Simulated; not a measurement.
Computed results, one entry a study.

**TaGe2N4 monolayer in a perpendicular field**

The cell holds 7 atoms: 4 N, 2 Ge and 1 Ta. Its edges and angles: a = 3.057 Å, b = 3.057 Å, c = 25.419 Å, α = 90.0°, β = 90.0°, γ = 120.0°. Vacuum lies along c.

```yaml
method: plane-wave DFT, PBE-D3(BJ), built-in PAW (and 1 further level or step)
program: unnamed code
settings_of_one_run: cutoff 420 eV, 18×18×1 k-mesh, smearing width 0.02585 eV, collinear spin, 1 layers, stack TaGe2N4 monolayer, PAW set soft 2, starting moments 0.01 0 0.01 0.24 0.01 0 0.01 μB
cost: 4 runs, 9.5 min in all on 4 threads of Arm Neoverse N1, shared host (the runs of this entry)
notes: The run is spin-polarised, with a total moment of 0.61 μB a cell (absolute 0.62). The program’s warnings: xc potential rough in thin density. Spin-orbit coupling is left out, which matters for the bands of elements this heavy. The outer anions sit over the metal atoms, one of several polytypes of such layers and not the lowest for every compound.
gap_without_field: none
work_function_upper_face: 5.43 eV
equivalent_conductor_thickness_atoms_held: 8.34 Å
```

The induced dipole equals that of a perfect conductor 8.34 Å thick, while the outer atoms lie 7.42 Å apart. There is no gap over 0.03 eV, with or without the field. For an open d or f shell that can be the fault of a semilocal functional without a Hubbard term.

[Logs are printed without paths, hosts, clocks, repeated set-up lines and the standing remarks that a program may print on its own settings, such as how far it seeks lower states.]

[Hosts, paths, dates, database ids (printed as entryN), source tags and the programs' standing remarks are cut or masked in the printed files.]

[Maps of the electrostatic potential energy from the program leave out the sawtooth potential of an applied field or a dipole correction, so their vacuum need not be flat; planar profiles and work functions include it.]
